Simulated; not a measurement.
# Simulated STM of Al(322), part 4 of 4

Aim: Tersoff-Hamann images and vacuum spectra of Al(322).

Plane-wave DFT, PBE-D3(BJ), built-in PAW (the session's first sound run).

So far, work function, upper face (eV): step 2 (relaxation, PBE D3(BJ)) 4.08; step 3 (images and spectra, PBE D3(BJ)) 4.06; step 4 (another functional: hamiltonian.xc = "rpbe") 3.99; step 5 (another functional: hamiltonian.xc = "lda") 4.22.

### Step 7. The same run with other settings

Level of this step: plane-wave DFT, PBE-D3(BJ), built-in PAW; Tersoff-Hamann images.

Another changed input: it repeats the earlier run that gave the images with scf.occupations.width from 0.05 removed and scf.occupations.method from fermi_dirac to tetrahedron; its output block differs too.

The input, input.yaml:

```yaml
crystal:
  lattice:
    - [2.86378246, 0.0, 0.0]
    - [0.0, 11.80767759, 0.0]
    - [0.0, 0.0, 25.8404235326]
  atoms:
    - { symbol: Al, position: [0.5, 0.38235294, 0.3289419769] }
    - { symbol: Al, position: [0.0, 0.17647059, 0.3479484239] }
    - { symbol: Al, position: [0.5, 0.97058824, 0.3669548709] }
    - { symbol: Al, position: [0.0, 0.76470588, 0.3859613179] }
    - { symbol: Al, position: [0.5, 0.55882353, 0.4049677649] }
    - { symbol: Al, position: [0.0, 0.35294118, 0.4239742119] }
    - { symbol: Al, position: [0.5, 0.1475054772, 0.4419796765] }
    - { symbol: Al, position: [0.0, 0.9401582183, 0.4604789385] }
    - { symbol: Al, position: [0.5, 0.732720674, 0.4793084647] }
    - { symbol: Al, position: [0.0, 0.5251760231, 0.4998683067] }
    - { symbol: Al, position: [0.5, 0.321186409, 0.5168047631] }
    - { symbol: Al, position: [0.0, 0.1158711153, 0.5342253334] }
    - { symbol: Al, position: [0.5, 0.9088339762, 0.5517873711] }
    - { symbol: Al, position: [0.0, 0.7013924484, 0.5703579399] }
    - { symbol: Al, position: [0.5, 0.4913640694, 0.5964306892] }
    - { symbol: Al, position: [0.0, 0.2872159943, 0.6111715878] }
    - { symbol: Al, position: [0.5, 0.0835486029, 0.6283710714] }
    - { symbol: Al, position: [0.0, 0.8791241225, 0.6443412237] }
    - { symbol: Al, position: [0.5, 0.6762654159, 0.6628334996] }
kpoints:
  mp_grid: { grid: [20, 6, 1] }
hamiltonian:
  xc: pbe
  dispersion: d3bj
scf:
  occupations: { method: tetrahedron }
  convergence: { dr2_threshold: 1.0e-09 }
  n_extra_bands: 36
efield:
  axis: 3
  dipole_correction: true
  ramp_position: 0.97
  ramp_width: 0.06
output:
  band_densities: [{ e_range: [-0.5, 0] }, { e_range: [0, 0.5] }]
  write_potential: true
  write_density: true
  volumetric_format: npy
```

Command:

```sh
dft run input.yaml --threads 2 --pin off --max-ram 3072MiB --backend cpu --events-out ev --progress --plain --runs-dir out
```

Numbers of over 12 decimals in the logs are rounded to 6 here.

Output:

```text
[...]
Crystal: 19 atoms, lattice volume = 873.784 Å³
Basis set: ecut = 420 eV, 17077 PW (Γ)
Bands: 65, of which v1, the nominal top of the filled ones, is band 29 counted from 1 (28 counted from 0)
Symmetry: 2 space group operations
[...]
k-points: 44 of 120 (time reversal used)
[...]
SCF iter   1: F=—  HF=-10213.437821 eV  |F-HF|=—  |Δ(HF+E_count)|=         —  Δρ=1.29e-3  dr2=1.15e-1  ethr=1.77e-3  p=-0.002 e·Å  D=-4.09e-4 V/Å  ΔV_dip=0.01 eV  dr2_dipole=1.62e-4  V_vac-E_F(+/−)=4.00/3.99 eV  ⟨swp⟩=8.5  Hψ=15271  notcnv=0  defer=892
[...]
SCF iter  22: F=-10213.429685 eV  HF=-10213.429685 eV  |F-HF|=1.26e-10  |Δ(HF+E_count)|=   7.79e-8  Δρ=6.34e-8  dr2=4.78e-10  ethr=1.75e-12  p=0.002 e·Å  D=3.83e-4 V/Å  ΔV_dip=-0.01 eV  dr2_dipole=1.76e-13  V_vac-E_F(+/−)=4.06/4.07 eV  ⟨swp⟩=20.1  Hψ=16750  notcnv=0
SCF 1 converged in 22 iterations: F = -10213.429685 eV  dr2 = 4.78e-10
[...]
SCF converged after 22 iterations
Stability not checked: this state was not tested for a lower state beside it, because cold or Methfessel-Paxton smearing, or corrected tetrahedra, fill the levels in a way that the test cannot read (fill_not_monotonic; see scf.lower_state_search)
Free energy (F): -10213.429685 eV
[...]
Internal energy: -10213.429670 eV  (E = F + TS)
E sigma→0 (E₀):  -10213.429685 eV
Entropy (-TS):   -0.000015 eV (-0.001 meV/atom)
Fermi energy:    0.293926 eV
Dipole field:    D = 0.000383 V/Å  (p = 0.001850 e·Å, saw-weighted, corrected)
Work function:   Φ+ = 4.0568 eV   Φ− = 4.0667 eV
[...]
--- Band table (eV; the first three rows and the last of 44) ---
  k-point 0: bands = [... 25 lower, -0.4676, -0.2604, -0.0765, 0.1889, 0.4569, 1.2758, 1.4113, 1.5978, ... 32 higher]
  k-point 1: bands = [... 25 lower, -0.3213, -0.1222, 0.0922, 0.4428, 0.6057, 0.8841, 1.2909, 1.8891, ... 32 higher]
  k-point 2: bands = [... 25 lower, -0.2150, 0.0423, 0.3290, 0.7209, 0.7987, 1.1099, 1.4412, 1.9644, ... 32 higher]
  k-point 43: bands = [... 25 lower, -0.5988, -0.2197, -0.2013, 0.0098, 0.0130, 0.3494, 0.3931, 0.4462, ... 32 higher]
--- Band densities, each state counted as filled ---
  window                                       electrons  max residual (eV)  cut levels
  e_range: [-0.5, 0]                            4.383333             7.4e-6           0
  e_range: [0, 0.5]                             4.333333             1.1e-5           0
```

It took 4.2 min on 2 threads of Arm Neoverse V1, shared host; peak memory 2.8 GiB.

This step gave:

```
work function, upper face : 4.057 eV
dipole along the normal   : 0.001850 e·Å
decay constant at -0.5 V  : 1.107 Å⁻¹
decay constant at +0.5 V  : 1.056 Å⁻¹
```

Tip height over the top atom over a1 and a2. Constant current at the density 8.928e-05 e/Å^3, sample bias -0.5 V.

Values in Å, 12 rows by 16 columns, each cell a mean:
```
2.97 2.97 2.97 2.96 2.95 2.94 2.93 2.93 2.93 2.93 2.93 2.94 2.95 2.96 2.97 2.97
3.06 3.06 3.06 3.05 3.05 3.04 3.04 3.04 3.03 3.04 3.04 3.04 3.05 3.06 3.06 3.06
3.21 3.22 3.22 3.22 3.23 3.23 3.24 3.24 3.24 3.24 3.24 3.23 3.23 3.22 3.22 3.22
3.37 3.37 3.38 3.39 3.40 3.41 3.41 3.42 3.42 3.42 3.41 3.40 3.39 3.39 3.38 3.37
3.28 3.28 3.29 3.30 3.31 3.32 3.33 3.33 3.34 3.33 3.33 3.32 3.31 3.30 3.29 3.28
2.84 2.85 2.86 2.87 2.89 2.90 2.91 2.92 2.92 2.92 2.91 2.90 2.88 2.87 2.86 2.85
2.29 2.29 2.30 2.31 2.32 2.33 2.34 2.34 2.34 2.34 2.34 2.33 2.32 2.31 2.30 2.29
2.29 2.29 2.29 2.29 2.29 2.28 2.28 2.28 2.28 2.28 2.28 2.28 2.29 2.29 2.29 2.29
2.51 2.51 2.51 2.51 2.51 2.50 2.50 2.50 2.50 2.50 2.50 2.50 2.51 2.51 2.51 2.51
2.67 2.67 2.67 2.67 2.67 2.68 2.68 2.68 2.68 2.68 2.68 2.68 2.67 2.67 2.67 2.67
2.78 2.78 2.78 2.79 2.79 2.79 2.79 2.79 2.79 2.79 2.79 2.79 2.79 2.79 2.78 2.78
2.87 2.87 2.87 2.87 2.86 2.86 2.86 2.86 2.86 2.86 2.86 2.86 2.87 2.87 2.87 2.87
```
Columns: a1 from 0 to 0.95; rows upwards: a2 from 0 to 0.975.

Tip height over the top atom over a1 and a2. Constant current at the density 1.284e-04 e/Å^3, sample bias +0.5 V.

Ten even steps from '0' (2.08 Å) to '9' (3.44 Å):
```
77777777777777777777
77777777777777777777
88888888888888888888
88888888888888888888
88888888888888888888
99999999999999999999
99999999999999999999
99999999999999999999
99999999999999999999
88889999999999999888
77778888888888888777
66666666666666666666
34444444444444444444
11111222222222221111
00000000000000000000
00000000000000000000
00000000000000000000
11000000000000000001
11111111111111111111
11111111111111111111
22222222222222222222
33333333333333333333
33333444444444443333
44444444444444444444
55555555555555555555
55555555556555555555
66666666666666666666
```
Columns: a1 from 0 to 0.95; rows upwards: a2 from 0 to 0.975.

```csv
quantity,this run,earlier run,difference
"work function, upper face (eV)",4.057,4.063,-0.0058
dipole along the normal (e·Å),0.001850,0.001844,6.3e-6
decay constant at -0.5 V (Å⁻¹),1.107,1.109,-0.0013
"corrugation at -0.5 V, setpoint from 3 Å (Å)",1.258,1.259,-9.2e-4
decay constant at +0.5 V (Å⁻¹),1.056,1.055,0.0018
"corrugation at +0.5 V, setpoint from 3 Å (Å)",1.375,1.380,-0.0054
```

Nothing in the table moves by 0.01 in its unit (for the dipole 0.5 % and 5e-5 e·Å). The run took 22 SCF cycles against 8.

### Step 8. What came out

* work function: 4.06 eV
* filled states, sample bias -0.1 V, setpoint the mean density at 3 Å: corrugation 1.4 Å, highest over Al
* filled states, sample bias -0.1 V, setpoint the mean density at 4.5 Å: corrugation 1.1 Å, highest over Al
* filled states, sample bias -0.5 V, setpoint the mean density at 3 Å: corrugation 1.3 Å, highest over Al
* filled states, sample bias -0.5 V, setpoint the mean density at 4.5 Å: corrugation 0.95 Å, highest over Al
* filled states, sample bias -1 V, setpoint the mean density at 3 Å: corrugation 1.3 Å, highest over Al
* filled states, sample bias -1 V, setpoint the mean density at 4.5 Å: corrugation 0.99 Å, highest over Al
* empty states, sample bias +0.1 V, setpoint the mean density at 3 Å: corrugation 1.4 Å, highest over Al
* empty states, sample bias +0.1 V, setpoint the mean density at 4.5 Å: corrugation 0.95 Å, highest over Al
* empty states, sample bias +0.5 V, setpoint the mean density at 3 Å: corrugation 1.4 Å, highest over Al
* empty states, sample bias +0.5 V, setpoint the mean density at 4.5 Å: corrugation 1.2 Å, highest 0.7 Å off the nearest upper atom (Al)
* empty states, sample bias +1 V, setpoint the mean density at 3 Å: corrugation 1.4 Å, highest over Al
* empty states, sample bias +1 V, setpoint the mean density at 4.5 Å: corrugation 1.2 Å, highest over Al

**Reading.** The bright spots lie over Al in the filled states and over Al or, by bias and height, over a point to the side of Al in the empty states, with corrugations from 0.95 to 1.4 Å. Between 3 and 5 Å the density falls as exp(−2κz) with κ from 1.02 to 1.15 Å⁻¹, so the current drops by a factor of 7.7 to 9.9 per ångström. On this stepped face the corrugation is mostly the profile of the step. Windows of 0.1 eV or less hold few states of the mesh, so their images are sensitive to sampling. The Tersoff-Hamann model takes an s-wave tip and leaves out forces between tip and sample. The in-plane cell was held at the value typed in, not relaxed.

[Logs are printed without paths, hosts, clocks, repeated set-up lines and the standing remarks that a program may print on its own settings, such as how far it seeks lower states.]

[Hosts, paths, dates, database ids (printed as entryN), source tags and the programs' standing remarks are cut or masked in the printed files.]
